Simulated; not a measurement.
# Pt 4f core-level shift and line attenuation between the outer and middle layers of a Pt(111) slab

## Problem

The 4f photoemission line of platinum is used to tell surface atoms from those beneath, for instance when a catalyst surface is watched as it takes up gas. This requires a line shift between the two kinds of site and a known weight for each.

Consider a slab with (111) faces and five Pt atoms in the cell, one per layer. The outer site is in the top layer, the deeper site two layers down, in the middle of the slab. Photons of 870 eV are used, and electrons are collected along the surface normal. The potentials, binding energies and work function are computed with the PBE functional.

| quantity | symbol | value | unit | origin |
| --- | --- | --- | --- | --- |
| electrostatic potential at the outer Pt nucleus, from the cell's mean (own nucleus left out) | $\phi_o$ | −16196.618 | V | computed [1] |
| the same at the deeper Pt nucleus | $\phi_d$ | −16196.135 | V | computed [1] |
| 4f binding energy of the deeper site from the Fermi level, total-energy difference with a screened core hole (centre of gravity) | $B_d$ | 71.769 | eV | computed [1] |
| the same for the outer site | $B_o$ | 71.215 | eV | computed [1] |
| depth of the outer site below the outermost atom | $z_o$ | 0 | Å | from the cell |
| depth of the deeper site | $z_d$ | 4.61 | Å | from the cell |
| work function | $\Phi$ | 5.71 | eV | computed [1] |
| valence-electron density (outer electrons over the area times the thickness of the slab plus 2 Å) | $n$ | 0.669 | 1/Å³ | from the cell |
| photon energy | $h\nu$ | 870 | eV | chosen condition |
| emission angle from the normal | $\theta$ | 0 | deg | chosen condition |

[1] Computed: unnamed code, DFT, PBE, plane-wave PAW, own files, scalar-relativistic.

Constants: $\hbar^2/2m_0$ = 3.81 eV Å²; $e^2/4\pi\varepsilon_0$ = 14.4 eV Å; $a_B$ = 0.52918 Å.

1. Find the shift of the 4f binding energy, outer less deeper site, from the ground-state potential alone.
2. Find the shift when the core hole is screened, and the part due to screening.
3. Estimate how far the photoelectron travels before it loses energy to a plasmon.
4. Find the intensity of the deeper site's line relative to the outer one's, per atom.

## Solution

### The potential at the nucleus

In the initial-state picture all other electrons stay frozen when the 4f electron leaves. The binding energy from the Fermi level $\mu$ is then $B=\mu-\varepsilon$, with $\varepsilon$ the core level. The 4f orbital is compact, so a change of surroundings is taken to alter the potential uniformly across it and to leave its shape alone. With $e$ the positive elementary charge,

$$\Delta\varepsilon=-e\,\Delta\phi,\qquad \Delta_i=\Delta B=+e\,\Delta\phi,$$

because both sites share one Fermi level. The zero of potential, the mean of the cell, also cancels:

$$\Delta_i=e(\phi_o-\phi_d)=(-16196.618)-(-16196.135)=-0.483\ \text{eV}.$$

The outer site has the lower binding energy. This is the sign expected for a metal with a d band more than half full. Missing neighbours narrow the band at the surface, and to keep its filling the band moves up, taking the core levels with it.

### The screened hole

Photoemission measures a difference of total energies, with the other electrons relaxed around the hole:

$$B=E(N-1,\text{hole screened})+\mu-E(N)=\mu-\varepsilon-R.$$

Here $R$ is the relaxation energy. Only its change between the sites enters the shift, $\Delta_f=\Delta_i-\Delta R$. From the two computed binding energies,

$$\Delta_f=B_o-B_d=71.215-71.769=-0.554\ \text{eV},$$

$$\Delta_f-\Delta_i=(-0.554)-(-0.483)=-0.071\ \text{eV}.$$

Read as relaxation, this would mean that screening lowers the energy of the hole slightly more at the outer site than in the middle layer. It does not show that a surface atom screens its hole better than the atoms beneath in general. Against the second layer, which was computed in the same cell but is not tabulated here, the same difference for the outer site has the opposite sign.

### Energy of the photoelectron

Outside the solid, an electron from the deeper site has

$$E_{kin}=h\nu-B_d-\Phi=870-71.769-5.71=792.5\ \text{eV}.$$

Inside, the energy is counted from the bottom of the valence band, treated as a free-electron gas that includes the d electrons:

$$E_F=\frac{\hbar^2}{2m_0}(3\pi^2n)^{2/3}=3.81\times(19.81)^{2/3}=27.9\ \text{eV},$$

$$E=E_{kin}+\Phi+E_F=792.5+5.71+27.9=826.1\ \text{eV}.$$

The work function cancels from $E$, so its error does not reach the mean free path.

### Plasmon loss

For a fast electron in a medium of dielectric function $\epsilon$, the inverse mean free path is

$$\frac1\lambda=\frac{1}{\pi a_BE}\int d(\hbar\omega)\int_{q_{min}}^{q_c}\frac{dq}{q}\,\mathrm{Im}\!\left[\frac{-1}{\epsilon(q,\omega)}\right].$$

All the loss is now placed in one sharp plasmon without dispersion, $\mathrm{Im}[-1/\epsilon]=\tfrac{\pi}{2}\hbar\omega_p\,\delta(\hbar\omega-\hbar\omega_p)$. Conservation of energy and momentum gives $q_{min}=\omega_p/v$. Above $q_c\approx\omega_p/v_F$ the plasmon decays into electron-hole pairs, and the integral is cut there. Hence

$$\lambda=\frac{2a_BE}{\hbar\omega_p\ln(v/v_F)},\qquad \frac{v}{v_F}=\sqrt{\frac{E}{E_F}}.$$

The plasma energy is

$$\hbar\omega_p=\sqrt{8\pi n\,\frac{e^2}{4\pi\varepsilon_0}\,\frac{\hbar^2}{2m_0}}=\sqrt{16.81\times14.4\times3.81}=30.4\ \text{eV}.$$

With $\ln\sqrt{826.1/27.9}=1.694$,

$$\lambda=\frac{2\times0.52918\times826.1}{30.4\times1.694}=17\ \text{Å}.$$

### Attenuation

The chance of escape without loss falls exponentially with the path $z/\cos\theta$. For equal emission per atom and $\cos\theta=1$,

$$\frac{I_d}{I_o}=\exp\!\left(-\frac{z_d-z_o}{\lambda\cos\theta}\right)=\exp\!\left(-\frac{4.61}{17}\right)=0.76.$$

The deeper line loses about a quarter of its intensity.

| step | symbol | value | unit |
| --- | --- | --- | --- |
| initial-state shift, outer less deeper | $\Delta_i$ | −0.483 | eV |
| shift with the screened hole | $\Delta_f$ | −0.554 | eV |
| final-state part | $\Delta_f - \Delta_i$ | −0.071 | eV |
| kinetic energy in vacuum, deeper site | $E_{kin}$ | 792.5 | eV |
| free-electron Fermi energy | $E_F$ | 27.9 | eV |
| plasma energy | $\hbar\omega_p$ | 30.4 | eV |
| kinetic energy inside | $E$ | 826.1 | eV |
| mean free path for plasmon loss | $\lambda$ | 17 | Å |
| intensity of the deeper site relative to the outer one, per atom | $I_d/I_o$ | 0.76 | – |

| quantity | this estimate | held against | unit | estimate less reference |
| --- | --- | --- | --- | --- |
| initial-state shift, against the total-energy (screened-hole) shift | −0.483 | −0.553 (a) | eV | +0.0700 |

(a) Full calculation, as in [1].

### How far the shift can be trusted

The reference is the screened-hole shift from the same functional, not a measurement. It differs from the value worked above in the last digit through rounding. For this pair of layers, the potential alone gives the right sign and about seven eighths of the size.

That share cannot be carried over to other pairs. The line of the second layer lies between the two treated here, nearer to the deeper one. Between the second layer and the middle one the potential again gives the right sign, but the part of the shift it misses is about as large as the part it gives.

The remainder for the outer and middle layers is the final-state part found above, but it need not be relaxation alone. The 4f shell has a finite extent and overlaps the inner part of the 5d charge, so a change in that charge does not shift the level exactly as it shifts the potential at the nucleus. This error also lands in the remainder, with a sign not settled here.

The reference has a weakness of its own. With one atom per layer, the repeated cell puts a hole on every atom of the layer, whereas photoemission at ordinary intensity makes isolated holes. The interaction between holes cancels only in part between a surface layer and an inner one. How much is left cannot be told from this one cell. The final-state part found here is small beside the initial-state shift, but the second layer shows that neither its sign nor its relative size is the same for every pair of layers. Its value for an isolated hole, and perhaps its sign, would need a laterally larger cell.

The atoms are also taken where they stand in the cell. How the shifts change with the spacing of the layers is not examined here.

### How far the attenuation can be trusted

The mean free path has no reference here and is probably too long. Electron-hole pairs excited beyond $q_c$ and losses to deeper shells are left out, and both would shorten it. The d electrons are already counted in $n$; their real transitions spread the loss over many energies, with a net effect that this model does not fix.

The free-electron $E_F$ is also much larger than the width of the real occupied band. Halving it would raise the logarithm by about a fifth and shorten $\lambda$ by nearly a fifth. The intensity ratio is forgiving: its fractional change is only about $z_d/\lambda\approx0.3$ times that of $\lambda$, so this correction lowers it by about 6 per cent. In a single crystal, diffraction of the outgoing electron can alter the ratio by more than that.

### A neighbouring quantity

The same law predicts that the 3d level of Pt has the same initial-state shift as the 4f level, since both feel the potential of the same nucleus. The valence electrons should also screen a 3d hole almost as they screen a 4f hole. A difference between the two screened shifts, computed in the same cell, would therefore test chiefly the assumption that the 4f level moves rigidly with the potential at the nucleus.

Measured cost of this study's runs, whether or not they are used above (PBE, Pt, 5 atoms, k-mesh 18×18×1), all on 4 threads of Arm Neoverse V1, shared host:

| run | cutoff | wall time |
| --- | --- | --- |
| relaxation of atoms | 420 eV | 27 s |
| SCF, core-level binding energies and fields at the nuclei | 570 eV | 2.7 min |
